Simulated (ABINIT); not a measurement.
# Calculated records

```
! title: Si3Ge (Pm-3m): from the cell to the phonon bands
! method: DFT LDA, scalar-relativistic, plane waves, HGH norm-conserving pseudopotentials
! program: ABINIT 10.8.3
! settings of one run: cutoff 20 Ha, 6×6×6 k-mesh, nonlocal form spherical harmonics, fermi-dirac occupations, smearing width 0.01 Ha, tolvrs 1.00e-10, 2×2×2 q-mesh
! notes: The structure was built from a prototype and need not be the compound’s stable phase. The program’s warnings: Pseudopotential file pspxc: 1, not equal TO input ixc: 7 
 and ASR/=0 not allowed with q/=0 => ASR reset to 0 locally 
. The most unstable solved mode lies at the zone centre, but modes at other wavevectors are imaginary too, so the distortion may enlarge the cell. These are harmonic frequencies: anharmonic shifts and widths and the lattice’s thermal expansion are left out. The HGH files keep few electrons and have no core correction, which is cheap but rough for Ge. In a metal the frequencies hang on the k mesh and the smearing, most of all near Kohn anomalies. The q mesh stands for a supercell only 7.8 Å across, so branches between the solved wavevectors are rough.
! space group after relaxation: Pm-3m
! volume per atom: 15.1 Å³
! highest optical zone-centre mode (no LO-TO term): 210.4 cm⁻¹
! lowest optical zone-centre mode: -114.6 cm⁻¹
! q mesh: 2×2×2
! lowest mode on the q mesh (acoustic ones at the zone centre apart): -114.6 cm⁻¹
! imaginary modes on the q mesh: yes
CELL_PARAMETERS angstrom
3.92454 0.00000 0.00000
0.00000 3.92454 0.00000
0.00000 0.00000 3.92454
ATOMIC_POSITIONS crystal
Ge 0.00000 0.00000 0.00000
Si 0.00000 0.50000 0.50000
Si 0.50000 0.00000 0.50000
Si 0.50000 0.50000 0.00000
```

Wall times in the study that this comes from, which may hold more runs than are used here (ABINIT, LDA, Si3Ge, 4 atoms), on shared hosts:

| run | k-mesh | cutoff | q-mesh | hardware | wall time |
| --- | --- | --- | --- | --- | --- |
| single point | 4×4×4 | 20 Ha | – | 4 MPI ranks of Arm Neoverse V2 | 1.7 s |
| relax cell and atoms | 4×4×4 | 21 Ha | – | 4 MPI ranks of Arm Neoverse V2 | 6 s |
| relax cell and atoms | 6×6×6 | 26 Ha | – | 4 MPI ranks of Arm Neoverse V2 | 19 s |
| single point | 6×6×6 | 20 Ha | – | 4 MPI ranks of Arm Neoverse V2 | 3.9 s |
| zone-centre linear response | 6×6×6 | 20 Ha | – | 4 MPI ranks of Arm Neoverse V2 | 22 s |
| zone-centre analysis | 6×6×6 | 20 Ha | – | 1 thread of Arm Neoverse V2 | 0.57 s |
| phonons by linear response | 6×6×6 | 20 Ha | 2×2×2 | 4 MPI ranks of Arm Neoverse V2 | 5.7 min |
| phonon dispersion | 6×6×6 | 20 Ha | 2×2×2 | 1 thread of Arm Neoverse V2 | 0.57 s |
| phonon density of states | 6×6×6 | 20 Ha | 2×2×2 | 1 thread of Arm Neoverse V2 | 0.72 s |

Each time is that of one step. Some steps read the files of earlier runs, which need not all be listed here.

[Host names and launcher messages were left out of these logs when they were recorded.]

[Logs are printed without paths, hosts, clocks, repeated set-up lines and the standing remarks that a program may print on its own settings, such as how far it seeks lower states.]

[Hosts, paths, dates, database ids (printed as entryN), source tags and the programs' standing remarks are cut or masked in the printed files.]
